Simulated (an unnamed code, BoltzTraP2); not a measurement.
# Band extrema and thermoelectric coefficients of GeCl2 (invented, CdI2 type), part 2 of 3

Wanted: the gap, valleys, effective masses and constant-relaxation-time transport of GeCl2 (invented, CdI2 type).

unnamed code; DFT PBEsol, scalar-relativistic, plane waves, PAW.

So far, gap on the ground-state mesh (eV): step 2 (a first look on a coarse mesh) 2.37; step 3 (rough relaxation) 2.35; step 5 (tight relaxation) 2.35. The relaxed cell has a = 3.852, c = 6.281 Å (conventional setting).

## Step 6: Band mesh and path

Transport needs the bands over the whole zone. They are solved at fixed density on 18×18×10 points, with empty bands.

Input file input.yaml:

```yaml
crystal:
  lattice:
    - [3.8521394592, 0.0, 0.0]
    - [-1.9260697296, 3.3360506306, 0.0]
    - [0.0, 0.0, 6.2810693969]
  atoms:
    - { symbol: Ge, position: [0.0, 0.0, 0.0] }
    - { symbol: Cl, position: [0.3333333333, 0.6666666667, 0.2336128211] }
    - { symbol: Cl, position: [0.6666666667, 0.3333333333, 0.7663871789] }
kpoints:
  mp_grid: { grid: [9, 9, 6] }
  band_path:
    path:
      - [[0.0, 0.0, 0.0], [0.5, 0.0, 0.0], [0.33333333, 0.33333333, 0.0], [0.0, 0.0, 0.0], [0.0, 0.0, 0.5], [0.5, 0.0, 0.5], [0.33333333, 0.33333333, 0.5], [0.0, 0.0, 0.5]]
      - [[0.5, 0.0, 0.5], [0.5, 0.0, 0.0]]
      - [[0.33333333, 0.33333333, 0.5], [0.33333333, 0.33333333, 0.0]]
    npoints: 8
hamiltonian:
  xc: pbesol
scf:
  occupations: { method: gaussian, width: 0.01 }
  n_extra_bands: 9
output:
  eigenvalues: true
  boltztrap: { nscf_kmesh: [18, 18, 10] }
checkpoint:
  read: start.run
  write: ck
  compress: false
  write_wavefunctions: false
  write_every: 100000
```

Command:

```sh
$ dft run input.yaml --threads 2 --pin off --max-ram 5120MiB --backend cpu --events-out ev --progress --plain --runs-dir out
```

Numbers of over 12 decimals in the logs are rounded to 6 here.

The log of the run:

```text
Warning: checkpoint.read: basis.xc_grid differs: saved 2, current 1 (points along each axis for each point of the dense box; where the key is left out runs that use forces, runs that use the stress, dielectric runs by a finite field, finite-displacement phonons, runs of phonons.displacement_patterns under a GGA or a meta-GGA, phonons by method: dfpt, dielectric runs by the response, runs on support functions, runs on [...]
[...]
Crystal: 3 atoms, lattice volume = 80.718 Å³
Basis set: ecut = 420 eV, 1581 PW (Γ)
Bands: 23, of which v1, the nominal top of the filled ones, is band 14 counted from 1 (13 counted from 0)
Symmetry: 12 space group operations
[...]
k-points: 62 of 486
[...]
SCF iter   3: F=-6377.369233 eV  HF=-6377.369233 eV  |F-HF|=1.21e-9  |Δ(HF+E_count)|=  1.18e-11  Δρ=6.82e-7  dr2=2.64e-10  ethr=2.86e-12  ⟨swp⟩=1.0  Hψ=3473  notcnv=0
SCF 1 converged in 3 iterations: F = -6377.369233 eV  dr2 = 2.64e-10
[...]
NSCF: frozen V_eff on 75 k-points
[...]
SCF converged after 3 iterations
Free energy (F): -6377.369233 eV
[...]
Internal energy: -6377.369233 eV  (E = F + TS)
E sigma→0 (E₀):  -6377.369233 eV
Fermi energy:    3.962337 eV
[...]
--- Band table (eV; the first three rows and the last of 62) ---
  k-point 0: bands = [... 10 lower, 0.7904, 0.7904, 1.1248, 1.7275, 5.2732, 6.7317, 6.7317, 10.3224, ... 5 higher]
  k-point 1: bands = [... 10 lower, 0.8062, 0.8062, 0.8653, 1.9730, 5.2403, 6.7144, 6.7144, 10.4682, ... 5 higher]
  k-point 2: bands = [... 10 lower, 0.7143, 0.8275, 0.8275, 2.2753, 5.1724, 6.6803, 6.6803, 10.8495, ... 5 higher]
  k-point 61: bands = [... 10 lower, -0.8171, 0.8876, 0.8876, 2.7876, 7.0640, 7.0640, 7.7425, 11.6796, ... 5 higher]
```

Wall time 10 s (2 threads of Arm Neoverse V2, shared host); peak memory 0.51 GiB; 20 s of CPU time.

The electronic bands at the labelled points (eV, zero at the Fermi level of the run; v1 is the highest filled band, c1 the lowest empty one):

| point | v4 | v3 | v2 | v1 | c1 | c2 | c3 | c4 |
| --- | --- | --- | --- | --- | --- | --- | --- | --- |
| Γ | -3.17 | -3.17 | -2.84 | -2.23 | 1.31 | 2.77 | 2.77 | 6.36 |
| halfway | -3.94 | -3.01 | -2.94 | -1.42 | 2.02 | 3.08 | 3.22 | 6.22 |
| M | -4.27 | -3.24 | -3.10 | -1.79 | 2.19 | 3.46 | 4.06 | 5.30 |
| halfway | -4.33 | -3.41 | -3.27 | -1.52 | 2.85 | 3.49 | 3.99 | 5.80 |
| K | -4.63 | -3.43 | -3.43 | -1.40 | 3.56 | 3.56 | 3.85 | 6.64 |
| halfway | -3.59 | -3.47 | -2.92 | -1.33 | 2.66 | 2.68 | 3.44 | 6.44 |
| Γ | -3.17 | -3.17 | -2.84 | -2.23 | 1.31 | 2.77 | 2.77 | 6.36 |
| halfway | -3.24 | -3.15 | -3.15 | -1.82 | 1.24 | 2.73 | 2.73 | 6.67 |
| A | -3.25 | -3.13 | -3.13 | -1.57 | 1.18 | 2.70 | 2.70 | 7.24 |
| halfway | -3.74 | -3.37 | -3.09 | -1.46 | 2.17 | 3.26 | 3.28 | 6.22 |
| L | -3.94 | -3.21 | -3.20 | -1.90 | 2.36 | 3.63 | 3.63 | 5.72 |
| halfway | -4.30 | -3.19 | -3.06 | -1.47 | 2.80 | 3.31 | 3.67 | 6.39 |
| H | -4.78 | -3.08 | -3.08 | -1.18 | 3.10 | 3.10 | 3.78 | 7.72 |
| halfway | -3.72 | -3.27 | -3.19 | -1.35 | 2.52 | 3.07 | 3.45 | 6.39 |
| A | -3.25 | -3.13 | -3.13 | -1.57 | 1.18 | 2.70 | 2.70 | 7.24 |
| jump to L | -3.94 | -3.21 | -3.20 | -1.90 | 2.36 | 3.63 | 3.63 | 5.72 |
| halfway | -4.12 | -3.17 | -3.15 | -1.87 | 2.28 | 3.54 | 3.83 | 5.52 |
| M | -4.27 | -3.24 | -3.10 | -1.79 | 2.19 | 3.46 | 4.06 | 5.30 |
| jump to H | -4.78 | -3.08 | -3.08 | -1.18 | 3.10 | 3.10 | 3.78 | 7.72 |
| halfway | -4.71 | -3.25 | -3.25 | -1.29 | 3.32 | 3.32 | 3.82 | 6.98 |
| K | -4.63 | -3.43 | -3.43 | -1.40 | 3.56 | 3.56 | 3.85 | 6.64 |

The electronic bands as a text plot (rows in eV, shown from -5.7 to 5.3 only):

```
    5.1 |       +
    4.6 |
    4.2 |      +++++                                       ++
    3.7 |    ++    +++++++             ++++++++++++      +++ ++++
    3.2 |  ++++++++ + ++  ++         +++    ++++++++++      ++++
    2.8 |+++      ++    +++ ++++++++++      ++   ++  ++++
    2.3 | +   ++++         ++         ++++++       +++   ++++
    1.9 | ++++              +       ++                +
    1.4 |+                   +++++++                   +
    0.9 |                                               +
    0.5 |
    0.0 |
   -0.4 |
   -0.9 |
   -1.3 |  ***     *********       ****      ************    ****
   -1.8 |**   *****         **  ***    ******            ****
   -2.3 |                     **
   -2.7 |****             *****
   -3.2 |************ **** **************************************
   -3.6 |***       ********  *    ******           ******
   -4.1 | * ********   ***  *       * *******    **  **  ****
   -4.6 |  *    *******   **         **     ***** ****      *****
   -5.0 |   **      ******             *     ** *****         ***
   -5.5 |     ******                    **********       *****
         Γ      M    K        Γ   A       L    H       A|L M|H  K
```

On this path the gap is indirect, 2.35 eV, with the valence top at H and the conduction bottom at A. The least direct gap is 2.74 eV.

## Step 7: Locating the extrema

An extremum need not lie on a mesh point. Small steps around each candidate give slope and curvature, and a Newton step moves towards the true extremum.

input.yaml, the sections that differ from step 6:

```yaml
kpoints:
  mp_grid: { grid: [9, 9, 6] }
output:
  eigenvalues: true
  eigenstates:
    kpoints:
      - [0.166666667, 0.166666667, 0.0]
      - [0.197331345, 0.151334327, 0.0]
      - [0.166666667, 0.193223057, 0.0]
      - [0.166666667, 0.166666667, 0.05]
      - [0.188349869, 0.174603269, 0.0]
      - [0.188349869, 0.137046862, 0.0]
      - [0.188349869, 0.155825066, 0.035355339]
      - [0.188349869, 0.155825066, -0.035355339]
      - [0.166666667, 0.18544487, 0.035355339]
      - [0.166666667, 0.18544487, -0.035355339]
      - [0.136001988, 0.181999006, 0.0]
      - [0.166666667, 0.140110276, 0.0]
      - [0.166666667, 0.166666667, -0.05]
      - [0.144983465, 0.158730064, 0.0]
      - [0.144983465, 0.196286471, 0.0]
      - [0.144983465, 0.177508268, -0.035355339]
      - [0.144983465, 0.177508268, 0.035355339]
      - [0.166666667, 0.147888463, -0.035355339]
      - [0.166666667, 0.147888463, 0.035355339]
# crystal, hamiltonian, scf, checkpoint: as in step 6
```

The log of the run:

```text
[...]
Crystal: 3 atoms, lattice volume = 80.718 Å³
Basis set: ecut = 420 eV, 1581 PW (Γ)
Bands: 23, of which v1, the nominal top of the filled ones, is band 14 counted from 1 (13 counted from 0)
Symmetry: 12 space group operations
[...]
k-points: 62 of 486
[...]
SCF iter   3: F=-6377.369233 eV  HF=-6377.369233 eV  |F-HF|=1.21e-9  |Δ(HF+E_count)|=  1.18e-11  Δρ=6.82e-7  dr2=2.64e-10  ethr=2.86e-12  ⟨swp⟩=1.0  Hψ=3473  notcnv=0
SCF 1 converged in 3 iterations: F = -6377.369233 eV  dr2 = 2.64e-10
[...]
SCF converged after 3 iterations
Free energy (F): -6377.369233 eV
[...]
Internal energy: -6377.369233 eV  (E = F + TS)
E sigma→0 (E₀):  -6377.369233 eV
Fermi energy:    3.962337 eV
[...]
--- Band table (eV; the first three rows and the last of 62) ---
  k-point 0: bands = [... 10 lower, 0.7904, 0.7904, 1.1248, 1.7275, 5.2732, 6.7317, 6.7317, 10.3224, ... 5 higher]
  k-point 1: bands = [... 10 lower, 0.8062, 0.8062, 0.8653, 1.9730, 5.2403, 6.7144, 6.7144, 10.4682, ... 5 higher]
  k-point 2: bands = [... 10 lower, 0.7143, 0.8275, 0.8275, 2.2753, 5.1724, 6.6803, 6.6803, 10.8495, ... 5 higher]
  k-point 61: bands = [... 10 lower, -0.8171, 0.8876, 0.8876, 2.7876, 7.0640, 7.0640, 7.7425, 11.6796, ... 5 higher]
```

It took 2.7 s on 2 threads; peak memory 0.37 GiB; 5.2 s of CPU time.

## Step 8: Search between mesh points

input.yaml, the sections that differ from step 7:

```yaml
output:
  eigenvalues: true
  eigenstates:
    kpoints:
      - [0.163506815, 0.163506815, 0.0]
      - [0.173728374, 0.158396035, 0.0]
      - [0.163506815, 0.172358945, 0.0]
      - [0.163506815, 0.163506815, 0.016666667]
      - [0.170734549, 0.166152349, 0.0]
      - [0.170734549, 0.153633547, 0.0]
      - [0.170734549, 0.159892948, 0.011785113]
      - [0.170734549, 0.159892948, -0.011785113]
      - [0.163506815, 0.169766216, 0.011785113]
      - [0.163506815, 0.169766216, -0.011785113]
      - [0.153285256, 0.168617595, 0.0]
      - [0.163506815, 0.154654685, 0.0]
      - [0.163506815, 0.163506815, -0.016666667]
      - [0.156279081, 0.160861281, 0.0]
      - [0.156279081, 0.173380083, 0.0]
      - [0.156279081, 0.167120682, -0.011785113]
      - [0.156279081, 0.167120682, 0.011785113]
      - [0.163506815, 0.157247414, -0.011785113]
      - [0.163506815, 0.157247414, 0.011785113]
# crystal, kpoints, hamiltonian, scf, checkpoint: as in step 7
```

The log of the run:

```text
[...]
Crystal: 3 atoms, lattice volume = 80.718 Å³
Basis set: ecut = 420 eV, 1581 PW (Γ)
Bands: 23, of which v1, the nominal top of the filled ones, is band 14 counted from 1 (13 counted from 0)
Symmetry: 12 space group operations
[...]
k-points: 62 of 486
[...]
--- Band table (eV; the first three rows and the last of 62) ---
  k-point 0: bands = [... 10 lower, 0.7904, 0.7904, 1.1248, 1.7275, 5.2732, 6.7317, 6.7317, 10.3224, ... 5 higher]
  k-point 1: bands = [... 10 lower, 0.8062, 0.8062, 0.8653, 1.9730, 5.2403, 6.7144, 6.7144, 10.4682, ... 5 higher]
  k-point 2: bands = [... 10 lower, 0.7143, 0.8275, 0.8275, 2.2753, 5.1724, 6.6803, 6.6803, 10.8495, ... 5 higher]
  k-point 61: bands = [... 10 lower, -0.8171, 0.8876, 0.8876, 2.7876, 7.0640, 7.0640, 7.7425, 11.6796, ... 5 higher]
[key lines of the parts left out:]
SCF converged after 3 iterations
Free energy (F): -6377.369233 eV
Fermi energy:    3.962337 eV
```

It took 2.7 s on 2 threads; peak memory 0.37 GiB; 5.1 s of CPU time.

## Step 9: Effective masses

Central differences along 13 directions give the curvature at each extremum. Two step lengths are used, which the caption names.

input.yaml, the sections that differ from step 8:

```yaml
output:
  eigenvalues: true
  eigenstates:
    kpoints:
      - [0.0, 0.0, -0.5]
      - [0.004904696, -0.002452348, -0.5]
      - [0.0, 0.004247592, -0.5]
      - [0.0, 0.0, -0.492002694]
      - [0.003468144, 0.001269429, -0.5]
      - [0.003468144, -0.004737573, -0.5]
      - [0.003468144, -0.001734072, -0.494345051]
      - [0.003468144, -0.001734072, -0.505654949]
      [... 151 more points cut here ...]
# crystal, kpoints, hamiltonian, scf, checkpoint: as in step 8
```

The log of the run:

```text
[...]
Crystal: 3 atoms, lattice volume = 80.718 Å³
Basis set: ecut = 420 eV, 1581 PW (Γ)
Bands: 23, of which v1, the nominal top of the filled ones, is band 14 counted from 1 (13 counted from 0)
Symmetry: 12 space group operations
[...]
k-points: 62 of 486
[...]
SCF iter   3: F=-6377.369233 eV  HF=-6377.369233 eV  |F-HF|=1.21e-9  |Δ(HF+E_count)|=  1.18e-11  Δρ=6.82e-7  dr2=2.64e-10  ethr=2.86e-12  ⟨swp⟩=1.0  Hψ=3473  notcnv=0
SCF 1 converged in 3 iterations: F = -6377.369233 eV  dr2 = 2.64e-10
[...]
SCF converged after 3 iterations
Free energy (F): -6377.369233 eV
[...]
Internal energy: -6377.369233 eV  (E = F + TS)
E sigma→0 (E₀):  -6377.369233 eV
Fermi energy:    3.962337 eV
[...]
--- Band table (eV; the first three rows and the last of 62) ---
  k-point 0: bands = [... 10 lower, 0.7904, 0.7904, 1.1248, 1.7275, 5.2732, 6.7317, 6.7317, 10.3224, ... 5 higher]
  k-point 1: bands = [... 10 lower, 0.8062, 0.8062, 0.8653, 1.9730, 5.2403, 6.7144, 6.7144, 10.4682, ... 5 higher]
  k-point 2: bands = [... 10 lower, 0.7143, 0.8275, 0.8275, 2.2753, 5.1724, 6.6803, 6.6803, 10.8495, ... 5 higher]
  k-point 61: bands = [... 10 lower, -0.8171, 0.8876, 0.8876, 2.7876, 7.0640, 7.0640, 7.7425, 11.6796, ... 5 higher]
```

Elapsed: 5.8 s, on 2 threads; peak memory 0.39 GiB; 11 s of CPU time.

Numbers from this step:

| Item | Value |
| --- | --- |
| gap | 2.349 eV |
| least direct gap at the extrema | 2.743 eV |

Principal masses from central differences at 0.008 and 0.03 1/Å; none where several bands meet, where no mass tensor could be fitted or where the gap at the point is too small for a parabola; further search points (duplicates, points on the flank of a listed extremum, points without a mass tensor) are left out. Band extrema:

| band | point | k1 | k2 | k3 | valleys in the zone | degeneracy | E - E_VBM (eV) | direct gap there (eV) | m1 (m_e) | m2 (m_e) | m3 (m_e) | DOS mass of one valley (m_e) | conductivity mass (m_e) | non-parabolicity (1/eV) |
| --- | --- | --- | --- | --- | --- | --- | --- | --- | --- | --- | --- | --- | --- | --- |
| conduction | A | 0 | 0 | -0.5 | 1 | 1 | 2.349 | 2.743 | 0.345 | 0.345 | 2.73 | 0.688 | 0.487 | - |
| valence | H | 0.3333 | 0.3333 | -0.5 | 2 | 1 | 0 | 4.276 | 1.25 | 1.25 | 1.73 | 1.39 | 1.38 | - |

Cartesian directions of the cell. Directional masses, by row:

| band | point | branch from the edge | offset from the edge (eV) | m along 100 (m_e) | m along 010 (m_e) | m along 001 (m_e) | m along 110 (m_e) | m along 101 (m_e) | m along 011 (m_e) | m along 111 (m_e) |
| --- | --- | --- | --- | --- | --- | --- | --- | --- | --- | --- |
| conduction | A | 1 | 0 | 0.345 | 0.345 | 2.71 | 0.345 | 0.614 | 0.615 | 0.487 |
| valence | H | 1 | 0 | 1.25 | 1.25 | 1.73 | 1.25 | 1.45 | 1.45 | 1.38 |

Band alignment, in eV, zero at the valence-band maximum:

|  | energy (eV) |
| --- | --- |
| conduction A | 2.35 |
| valence H | 0.00 |
| valence Γ-K 0.49 | -0.15 |

The refined gap is 2.349 eV, within a few meV of the value on the ground-state mesh.

[end of part 2 of 3]

[Launcher and loader lines and one remark on files are left out of these logs.]

[Logs are printed without paths, hosts, clocks, repeated set-up lines and the standing remarks that a program may print on its own settings, such as how far it seeks lower states.]

[Hosts, paths, dates, database ids (printed as entryN), source tags and the programs' standing remarks are cut or masked in the printed files.]
